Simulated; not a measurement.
# 1T-CoBrI bilayer (AA) in a perpendicular field

Aim: how the 1T-CoBrI bilayer (AA) screens a field along its normal, and what the field does to its bands. A positive field points along +c.

Calculated with an electronic-structure code; plane-wave DFT, PBE-D4, built-in PAW, in the first sound run; inputs show where later runs differ.

In doubt: warnings of the run leave room for a lower electronic state, so energies may not be the lowest and differences between runs may mislead.

## Step 1: Starting point

The cell holds 6 atoms: 2 I, 2 Co and 2 Br. Its edges and angles: a = 3.680 Å, b = 3.680 Å, c = 48.175 Å, α = 90.0°, β = 90.0°, γ = 120.0°. Regions: layer 1: 1T-CoBrI, 3 atoms (1 I, 1 Co and 1 Br); layer 2: 1T-CoBrI, 3 atoms (1 I, 1 Co and 1 Br). Vacuum lies along c.

## Step 2: Relaxation

The starting cell is a guess, so the in-plane lattice and the atoms are relaxed first, with the slab cut off from its images along the normal.

File input.yaml:

```yaml
crystal:
  lattice:
    - [3.680201, 0.0, 0.0]
    - [-1.8401005, 3.187147557, 0.0]
    - [0.0, 0.0, 48.1752781445]
  atoms:
    - { symbol: I, position: [0.6666666667, 0.3333333333, 0.4109991839] }
    - { symbol: Co, position: [0.0, 0.0, 0.4423548984], spin: 3.0 }
    - { symbol: Br, position: [0.3333333333, 0.6666666667, 0.4662690064] }
    - { symbol: I, position: [0.6666666667, 0.3333333333, 0.5337309936] }
    - { symbol: Co, position: [0.0, 0.0, 0.5650867081], spin: -3.0 }
    - { symbol: Br, position: [0.3333333333, 0.6666666667, 0.5890008161] }
  periodic: [true, true, false]
magnetization:
  spin_polarized: true
kpoints:
  mp_grid: { grid: [12, 12, 1] }
hamiltonian:
  xc: pbe
  dispersion: d4
scf:
  occupations: { method: fermi_dirac, width: 0.05 }
  convergence: { dr2_threshold: 1.0e-09 }
relax:
  f_tol: 0.004
  max_steps: 90
  cell: {}
output:
  write_potential: true
  write_density: true
  volumetric_format: npy
```

Started as:

```console
$ dft run input.yaml --threads 4 --pin off --max-ram 12288MiB --backend cpu --events-out ev --progress --plain --runs-dir out
```

Numbers of over 12 decimals in the logs are rounded to 6 here.

What it wrote:

```text
Warning: relax.cell: scf.convergence.dr2_threshold = 1e-9 eV is looser than the 1.73892399159e-10 eV advised for a relaxation that steers and ends on the stress (1e-10 eV for each atom of the cell: 6, times the square of relax.cell.stress_2d_tol = 0.05 N/m over 18.6 Å (the atoms' height at the walk's start and 5 Å past either face), 2.692e-2 GPa, over a crystal's default 0.05). What an SCF threshold leaves in a stress goes as its square root, and in the free energy as the threshold itself, and one threshold admits the most on a small cell: [figures from the program's tests cut] Set scf.convergence.dr2_threshold to 1.73892399159e-10 eV or tighter. [rest of the remark cut]
Engine: dft, aarch64-unknown-linux-gnu
Pseudopotentials: kind: paw
Pseudopotential: I, paw, valence charge 17, recommended cutoff 420 eV (normal), I.paw
Pseudopotential: Co, paw, valence charge 17, recommended cutoff 420 eV (normal), Co.paw
Pseudopotential: Br, paw, valence charge 7, recommended cutoff 420 eV (normal), Br.paw
Functional definition: PBE
  parameter kappa = 0.804
  parameter beta = 0.066725
  exchange = pbe_x(kappa = kappa, mu = beta*pi^2/3)
  correlation = pbe_c(beta = beta)
Crystal: 6 atoms, lattice volume = 565.064 Å³
Basis set: ecut = 420 eV, 11081 PW (Γ), exchange–correlation on 50×50×648 points (8 copies of the dense FFT grid, shifted against one another)
Bands: 53, of which v1, the nominal top of the filled ones, is band 41 counted from 1 (40 counted from 0)
Symmetry: 6 space group operations
Space group: P3m1 (ITA 156), of the structure as read, at distance tolerance 8.3e-5 Å
Magnetic group: BNS 156.49 (UNI 1279), of the structure as read, at distance tolerance 8.3e-5 Å
k-points: 19 of 144 (time reversal used)
Non-local potential: I, projectors of the file, l = 0: 2, l = 1: 2, l = 2: 2, l = 3: 2
Non-local potential: Co, projectors of the file, l = 0: 3, l = 1: 2, l = 2: 3, l = 3: 1
Non-local potential: Br, projectors of the file, l = 0: 2, l = 1: 2, l = 2: 2
PAW form: soft (Blöchl's): semilocal exchange-correlation on the pseudo side does not see the compensation charge
PAW one-centre angular grid: I, 590 points (default); XC on 64 Gauss nodes
PAW one-centre angular grid: Co, 590 points (default); XC on 64 Gauss nodes
PAW one-centre angular grid: Br, 110 points (default); XC on 64 Gauss nodes
Initial density: superposition of atomic densities (neutral atoms: chi_scale 0, normalization atom)
Starting moments: Σ|m| = 6 μB on 2 of 6 sites
Starting magnetic order: compensated ferrimagnet; no operation exchanges its spin sublattices
Initial wavefunctions: pseudopotential atomic-orbital guess
Functional: x = pbe(κ = 0.804, μ = 0.219515), c = pbe(β = 0.066725)
iter 1 solved again at ethr=9.53e-4 eV; its pass at ethr=3.10e-3 eV (dr2=7.82e-1 eV) is discarded
SCF iter   1: F=—  HF=-30843.438176 eV  |F-HF|=—  |Δ(HF+E_count)|=         —  Δρ=1.01e-2 (↑1.01e-2 ↓1.01e-2)  dr2=8.02e-1  dr2_m=3.11e-1  M=0.001 μB ∫|m|=5.922 μB  β_m=0.30  ethr=9.53e-4  ⟨swp⟩=4.4  Hψ=17624  notcnv=0  defer=5
Mixer restart at iter 1: flushing history
preconditioner: auto → LDOS  [metal: Δε(μ)=0.031 eV  Ē_g=10.019 eV  σ=0.050 eV  W_gap=0.15  n_scr=48 (ndim 8)  ℏωp=10.6 eV  f_vac=0.743  D(μ)=11.09/eV (n_scr^D=28)]
spin=Collinear: LDOS preconditioning applied to the charge; magnetization (m = ρ↑ − ρ↓) channel mixes plain (no charge-response kernel on spin).
SCF iter   2: F=—  HF=-30844.604254 eV  |F-HF|=—  |Δ(HF+E_count)|=    1.17e0  Δρ=7.94e-3 (↑7.91e-3 ↓7.94e-3)  dr2=1.94e-1  dr2_m=2.36e-1  M=-0.002 μB ∫|m|=5.841 μB  β_m=0.52  ethr=9.53e-4  ⟨swp⟩=5.6  Hψ=4501  notcnv=0  defer=35
SCF iter   3: F=—  HF=-30846.115778 eV  |F-HF|=—  |Δ(HF+E_count)|=         —  Δρ=1.52e-2 (↑1.52e-2 ↓1.52e-2)  dr2=1.90e-1  dr2_m=1.08e0  M=0.014 μB ∫|m|=4.682 μB  β_m=1.00  ethr=2.36e-4  ⟨swp⟩=5.2  Hψ=5385  notcnv=0  defer=179  κ⁻¹=1.0e0(r=1)
SCF iter   4: F=—  HF=-30846.838326 eV  |F-HF|=—  |Δ(HF+E_count)|=   7.23e-1  Δρ=2.13e-2 (↑1.96e-2 ↓2.13e-2)  dr2=8.45e-1  dr2_m=1.89e0  M=0.180 μB ∫|m|=3.317 μB  β_m=0.52  ethr=6.10e-5  ⟨swp⟩=5.6  Hψ=6266  notcnv=0  defer=172
SCF iter   5: F=—  HF=-30846.740294 eV  |F-HF|=—  |Δ(HF+E_count)|=   9.80e-2  Δρ=2.08e-2 (↑2.07e-2 ↓2.08e-2)  dr2=4.14e-2  dr2_m=2.19e0  M=0.193 μB ∫|m|=2.510 μB  β_m=0.76  ethr=6.10e-5  ⟨swp⟩=4.2  Hψ=5196  notcnv=0  defer=163
SCF iter   6: F=—  HF=-30846.724028 eV  |F-HF|=—  |Δ(HF+E_count)|=   1.63e-2  Δρ=1.39e-2 (↑1.38e-2 ↓1.39e-2)  dr2=1.86e-2  dr2_m=9.75e-1  M=0.107 μB ∫|m|=2.262 μB  β_m=0.85  ethr=5.05e-5  ⟨swp⟩=2.9  Hψ=3485  notcnv=0  defer=163
SCF iter   7: F=—  HF=-30846.712476 eV  |F-HF|=—  |Δ(HF+E_count)|=   1.16e-2  Δρ=1.75e-3 (↑1.75e-3 ↓8.40e-4)  dr2=1.66e-2  dr2_m=4.47e-3  M=0.076 μB ∫|m|=2.108 μB  β_m=0.79  ethr=2.27e-5  ⟨swp⟩=4.7  Hψ=5313  notcnv=0  defer=139
SCF iter   8: F=—  HF=-30846.715889 eV  |F-HF|=—  |Δ(HF+E_count)|=   3.41e-3  Δρ=7.77e-4 (↑7.56e-4 ↓7.77e-4)  dr2=3.04e-4  dr2_m=2.96e-3  M=0.084 μB ∫|m|=2.116 μB  β_m=0.89  ethr=2.02e-5  ⟨swp⟩=3.6  Hψ=4438  notcnv=0  defer=144
SCF iter   9: F=—  HF=-30846.716420 eV  |F-HF|=—  |Δ(HF+E_count)|=   5.31e-4  Δρ=5.62e-4 (↑5.62e-4 ↓4.80e-4)  dr2=4.85e-4  dr2_m=1.27e-3  M=0.086 μB ∫|m|=2.107 μB  β_m=0.82  ethr=3.71e-7  ⟨swp⟩=3.6  Hψ=4790  notcnv=0  defer=144
SCF iter  10: F=—  HF=-30846.716305 eV  |F-HF|=—  |Δ(HF+E_count)|=   1.14e-4  Δρ=2.75e-4 (↑2.32e-4 ↓2.75e-4)  dr2=5.92e-5  dr2_m=3.13e-4  M=0.081 μB ∫|m|=2.108 μB  β_m=0.73  ethr=3.71e-7  ⟨swp⟩=3.2  Hψ=4016  notcnv=0  defer=144
SCF iter  11: F=—  HF=-30846.716322 eV  |F-HF|=—  |Δ(HF+E_count)|=   1.66e-5  Δρ=1.08e-4 (↑1.03e-4 ↓1.08e-4)  dr2=4.23e-6  dr2_m=5.42e-5  M=0.082 μB ∫|m|=2.110 μB  β_m=0.87  ethr=7.21e-8  ⟨swp⟩=2.4  Hψ=3526  notcnv=0  defer=144
SCF iter  12: F=—  HF=-30846.716324 eV  |F-HF|=—  |Δ(HF+E_count)|=   2.28e-6  Δρ=2.98e-5 (↑2.98e-5 ↓1.65e-5)  dr2=2.40e-6  dr2_m=2.24e-6  M=0.082 μB ∫|m|=2.110 μB  β_m=0.79  ethr=5.16e-9  ⟨swp⟩=3.0  Hψ=4453  notcnv=0  defer=144
SCF iter  13: F=—  HF=-30846.716324 eV  |F-HF|=—  |Δ(HF+E_count)|=   3.08e-7  Δρ=8.75e-6 (↑7.80e-6 ↓8.75e-6)  dr2=1.23e-7  dr2_m=3.38e-7  M=0.082 μB ∫|m|=2.110 μB  β_m=0.80  ethr=2.93e-9  ⟨swp⟩=2.9  Hψ=3870  notcnv=0  defer=144
SCF iter  14: F=—  HF=-30846.716324 eV  |F-HF|=—  |Δ(HF+E_count)|=   3.02e-7  Δρ=1.53e-6 (↑7.46e-7 ↓1.53e-6)  dr2=9.17e-8  dr2_m=1.75e-9  M=0.082 μB ∫|m|=2.110 μB  β_m=0.75  ethr=1.50e-10  ⟨swp⟩=3.4  Hψ=4072  notcnv=0  defer=144
[...]
SCF iter   5: F=—  HF=-30846.925879 eV  |F-HF|=—  |Δ(HF+E_count)|=   3.09e-5  Δρ=7.79e-7 (↑7.79e-7 ↓7.19e-7)  dr2=8.28e-9  dr2_m=5.92e-10  M=0.112 μB ∫|m|=2.173 μB  β_m=0.68  ethr=3.62e-11  ⟨swp⟩=4.0  Hψ=5313  notcnv=0  defer=53
SCF iter   6: F=—  HF=-30846.925880 eV  |F-HF|=—  |Δ(HF+E_count)|=   1.09e-6  Δρ=4.95e-7 (↑4.95e-7 ↓3.45e-7)  dr2=2.09e-9  dr2_m=3.10e-10  M=0.112 μB ∫|m|=2.173 μB  β_m=0.81  ethr=1.01e-11  ⟨swp⟩=2.6  Hψ=3030  notcnv=0  defer=54
SCF iter   7: F=—  HF=-30846.925881 eV  |F-HF|=—  |Δ(HF+E_count)|=   7.58e-7  Δρ=1.70e-7 (↑1.70e-7 ↓6.84e-8)  dr2=1.53e-10  dr2_m=4.93e-11  M=0.112 μB ∫|m|=2.173 μB  β_m=0.87  ethr=2.55e-12  ⟨swp⟩=2.6  Hψ=3172  notcnv=0  defer=55
iter 8 met the thresholds in force, and the SCF goes on: an eigenvalue changes by 1.80 meV, over its tolerance of 0.06 meV (output.eigenvalues, Limitations)
SCF iter   8: F=-30846.925881 eV  HF=-30846.925881 eV  |F-HF|=1.63e-9  |Δ(HF+E_count)|=   1.13e-7  Δρ=7.81e-8 (↑5.34e-8 ↓7.81e-8)  dr2=1.62e-10  dr2_m=2.61e-12  M=0.112 μB ∫|m|=2.173 μB  β_m=0.81  ethr=1.00e-12  ⟨swp⟩=24.9  Hψ=17115  notcnv=0
iter 9 met the thresholds in force, and the SCF goes on: an eigenvalue changes by 3.73 meV, over its tolerance of 0.05 meV (output.eigenvalues, Limitations)
SCF iter   9: F=-30846.925881 eV  HF=-30846.925881 eV  |F-HF|=6.00e-9  |Δ(HF+E_count)|=   5.00e-9  Δρ=4.25e-8 (↑4.25e-8 ↓3.80e-8)  dr2=1.07e-10  dr2_m=2.03e-12  M=0.112 μB ∫|m|=2.173 μB  β_m=1.00  ethr=1.00e-12  ⟨swp⟩=9.9  Hψ=11206  notcnv=0
Mixer restart at iter 9: flushing history
SCF iter  10: F=-30846.925881 eV  HF=-30846.925881 eV  |F-HF|=4.50e-9  |Δ(HF+E_count)|=   6.52e-9  Δρ=3.02e-7 (↑2.46e-7 ↓3.02e-7)  dr2=4.69e-9  dr2_m=3.58e-10  M=0.112 μB ∫|m|=2.173 μB  β_m=1.00  ethr=1.00e-12  ⟨swp⟩=1.0  Hψ=2014  notcnv=0  κ⁻¹=1.0e0(r=1)
SCF iter  11: F=-30846.925881 eV  HF=-30846.925881 eV  |F-HF|=5.13e-10  |Δ(HF+E_count)|=  1.56e-10  Δρ=1.06e-7 (↑1.06e-7 ↓4.63e-8)  dr2=3.32e-10  dr2_m=2.44e-11  M=0.112 μB ∫|m|=2.173 μB  β_m=1.00  ethr=1.00e-12  ⟨swp⟩=1.0  Hψ=2014  notcnv=0  κ⁻¹=3.6e-3(r=2)
SCF iter  12: F=-30846.925881 eV  HF=-30846.925881 eV  |F-HF|=4.87e-10  |Δ(HF+E_count)|=  6.55e-11  Δρ=7.24e-8 (↑6.53e-8 ↓7.24e-8)  dr2=1.66e-10  dr2_m=4.86e-12  M=0.112 μB ∫|m|=2.173 μB  ethr=1.00e-12  ⟨swp⟩=9.5  Hψ=10858  notcnv=0
SCF 8 converged in 12 iterations: F = -30846.925881 eV  dr2 = 1.66e-10
relax step   8: F+E_penalty+E_count = -30846.92588097 eV  Δ(F+E_penalty+E_count) = -6.011e-4 eV  max|allowed force component| = 2.351e-3 eV/Å  Δτ_max = 0.0000 Å  P = +0.008 N/m  Ω = 574.467 Å³  fix = [c, alpha, beta]  reactions: c +0.000 N/m  stress off target by 8.14e-3 N/m on what of the cell is left free  SCF on the basis re-selected at this cell (its energy is not comparable with the rows above)  (12 SCF iters)
basis re-selected at this cell: Δ(F+E_penalty+E_count) = -6.011e-4 eV, ΔP = +0.001 N/m vs the last step (what re-selecting the basis moved, of the pressure what is left beyond the Pulay correction that the steps carried, after the strain that the cell walked since its last selection, with what the two solves' SCF thresholds leave and, on support functions, any second-order correction that the steps lacked; it is no m [...]
WARN: The output density's exchange-correlation potential varies sharply where the density is thin. Do not read a vacuum level from v_tot or v_xc, or from such a field of the output density. On a cell that repeats whose density bears no net charge and no dipole along the vacuum's axis use v_es (v_loc + v_h of the components); under efield.dipole_correction with no amplitude use v_es + v_field, which holds any externa [...]
WARN: an SCF from ferromagnetic starting moments (0.00, -3.00, 0.00, 0.00, -3.00, 0.00 Bohr magnetons, atom by atom) was not made, by what the run has read of turns of its moments that order reads lower: the deck asks for what bars it, or types moments that do (magnetization.spin_polarized, in the input reference, names some of the keys), or the run goes by scf.lower_state_search: light, the default, which as a rule tries one only behind a close that has lost an order of both signs, or on which an open d or half-filled 4f shell of a PAW file has lost a moment that was set nearer to Hund's than to what is left; [rest of the remark cut]
SCF converged after 12 iterations
an eigenvalue changed by more than its tolerance at an iteration that met the thresholds in force, so the SCF went on 2 times, its first undamped step at iteration 9: the last check found none over its tolerance
Magnetization: 0.1122 μB (41.0561 up, 40.9439 down)
Absolute magnetization: 2.1732 μB (∫|ρ↑−ρ↓|, with the PAW one-centre terms)
Spin contamination: 0.9242 ħ² per cell (⟨S²⟩ above its minimum at these occupations)
Per-site moments (μB) at R_I (Å): [(-0.00759802, 1.072157), (0.980442, 1.042965), (0.029861, 1.042965), (0.00725484, 1.068200), (-0.880612, 1.043142), (-0.024489, 1.043142)]
Free energy (F): -30846.925881 eV
Harris-Foulkes:  -30846.925881 eV  (|F-HF|=4.87e-10)
Internal energy: -30846.873695 eV  (E = F + TS)
E sigma→0 (E₀):  -30846.899788 eV
Entropy (-TS):   -0.052185 eV (-8.698 meV/atom)
Fermi energy:    -4.830470 eV
--- Per-component energies (eV) ---
  E_band       = -2604.930815
  E_kinetic    = 1546.992293
  E_local      = -436523.332827  (includes V_loc(G=0)·N_el)
  E_nonlocal   = 887.573556
  E_hartree    = 217101.229608
  E_xc         = -1098.385320
  E_vxc        = -868.685232  (∫ρ·V_xc dr)
  E_paw        = -17166.529405  (= ΣΔE_a)
  E_vpaw       = -1849.938452  (= ΣTr[D̂ρ^β])
  E_aug_tail   = 0.000148  (compensation charges beyond the density's cutoff)
  E_ewald      = 204407.462422
  E_disp       = -1.884170  (pairwise vdW)
  E_smearing   = -0.052185  (= −TS)
  E_closure    = 0.000000  (closes the sum)
  Σ components = -30846.925881   (vs F -30846.925881, Δ=0.00e0)
--- Forces (eV/Å), atoms counted from 1 ---
  atom   1  I      0.00000000     0.00000000    -0.00037549
  atom   2  Co     0.00000000    -0.00000000     0.00086321
  atom   3  Br    -0.00000000     0.00000000    -0.00049345
  atom   4  I     -0.00000000    -0.00000000    -0.00161548
  atom   5  Co     0.00000000    -0.00000000    -0.00072975
  atom   6  Br    -0.00000000     0.00000000     0.00235056
  max |Σ_I F_I| component: 3.91e-7 eV/Å
--- 2D stress c σ (N/m, compression-positive) ---
        0.008139       0.000000       0.000000
        0.000000       0.008139      -0.000000
        0.000000      -0.000000       0.000000
  P = ½ c Tr σ = 0.0081 N/m
--- Band table (eV; the first three rows and the last of 38) ---
  k-point 0 ↑: bands = [... 37 lower, -5.7226, -5.7226, -5.4374, -4.2445, -4.2445, -3.3955, -3.3955, -1.4126, ... 8 higher]
  k-point 1 ↑: bands = [... 37 lower, -5.6634, -5.5802, -5.3176, -4.5433, -4.3197, -3.6396, -3.4467, -1.1854, ... 8 higher]
  k-point 2 ↑: bands = [... 37 lower, -5.5861, -5.4095, -5.2092, -5.0127, -4.4740, -3.9709, -3.5425, -0.7420, ... 8 higher]
  k-point 18 ↓: bands = [... 37 lower, -5.4993, -5.2892, -5.2411, -5.1229, -4.8835, -3.9784, -3.5908, -0.5948, ... 8 higher]
  the weakly bound empty levels are not read free of the cell's end (no_gap_told)
--- Relaxed structure (7 steps of the walk, 7 accepted, 1 SCFs on fresh bases) ---
  F+E_penalty+E_count = -30846.92588097 eV   max|allowed force component| = 2.351e-3 eV/Å   (the final SCF, on the basis selected at the relaxed cell)
  cell:  # Å, volume = 574.4672 Å³
    - [3.710694, 0, 0]
    - [-1.855347, 3.213556, 0]
    - [0, 0, 48.1752781445]
  atoms:
    - { symbol: I, position: [0.666667, 0.333333, 0.408026] }
    - { symbol: Co, position: [-1.0572132106410465e-18, -2.1144264212820935e-18, 0.438575] }
    - { symbol: Br, position: [0.333333, 0.666667, 0.466448] }
    - { symbol: I, position: [0.666667, 0.333333, 0.535370] }
    - { symbol: Co, position: [1.3417278923684766e-19, 2.6834557847369493e-19, 0.565566] }
    - { symbol: Br, position: [0.333333, 0.666667, 0.593456] }
```

It took 7 min on 4 threads of Arm Neoverse V1, shared host; peak memory 1.6 GiB.

Step by step:

```tsv
step	energy less that of the first step (eV)	largest force component (eV/Å)	volume (Å³)
1	0.0000	1.1307	565.06
2	-0.1321	0.5379	559.07
3	-0.1837	0.3212	571.17
4	-0.2074	0.0503	573.02
5	-0.2089	0.0048	573.95
6	-0.2089	0.0157	574.40
7	-0.2090	0.0024	574.47
8*	-0.2096	0.0024	574.47
```

Relaxation steps marked * repeat the geometry before them on a plane-wave basis chosen anew for their cell, so energy and pressure can jump there.

The run keeps the 6 symmetry operations that it works with, so distortions that break them were not tested.

```tsv
cell as run	before	after	change
a (Å)	3.680	3.711	+0.8 %
b (Å)	3.680	3.711	+0.8 %
```

The atoms that moved most (Å, along periodic axes as changes of fractional coordinates times the final cell, across vacuum about the mean position):

```tsv
atom	dx	dy	dz	length
Br6	0.000	0.000	0.215	0.215
Co2	0.000	0.000	-0.182	0.182
I1	0.000	0.000	-0.143	0.143
I4	0.000	0.000	0.079	0.079
Co5	0.000	0.000	0.023	0.023
Br3	0.000	0.000	0.009	0.009
```

Final coordinates:

```xyz
6
Lattice="3.7107 0.0000 0.0000 -1.8553 3.2136 0.0000 0.0000 0.0000 48.1753" Properties=species:S:1:pos:R:3
I     1.8553    1.0712   19.6568
Co    0.0000    0.0000   21.1285
Br    0.0000    2.1424   22.4713
I     1.8553    1.0712   25.7916
Co    0.0000    0.0000   27.2463
Br    0.0000    2.1424   28.5899
```

This step gave:

| Quantity | Value |
| --- | --- |
| energy at zero smearing | -30846.8998 eV |
| total moment | 0.1122 μB |
| site moments | -0.007598, 0.9804, 0.02986, 0.007255, -0.8806, -0.02449 μB |

Site moment by atom:

```tsv
atom	site moment (μB)
I1	-0.008
Co2	0.980
Br3	0.030
I4	0.007
Co5	-0.881
Br6	-0.024
```

The lattice constant a goes from 3.680 to 3.711 Å.

(Part 1 of 3 ends here.)

[Logs are printed without paths, hosts, clocks, repeated set-up lines and the standing remarks that a program may print on its own settings, such as how far it seeks lower states.]

[Hosts, paths, dates, database ids (printed as entryN), source tags and the programs' standing remarks are cut or masked in the printed files.]

[Maps of the electrostatic potential energy from the program leave out the sawtooth potential of an applied field or a dipole correction, so their vacuum need not be flat; planar profiles and work functions include it.]
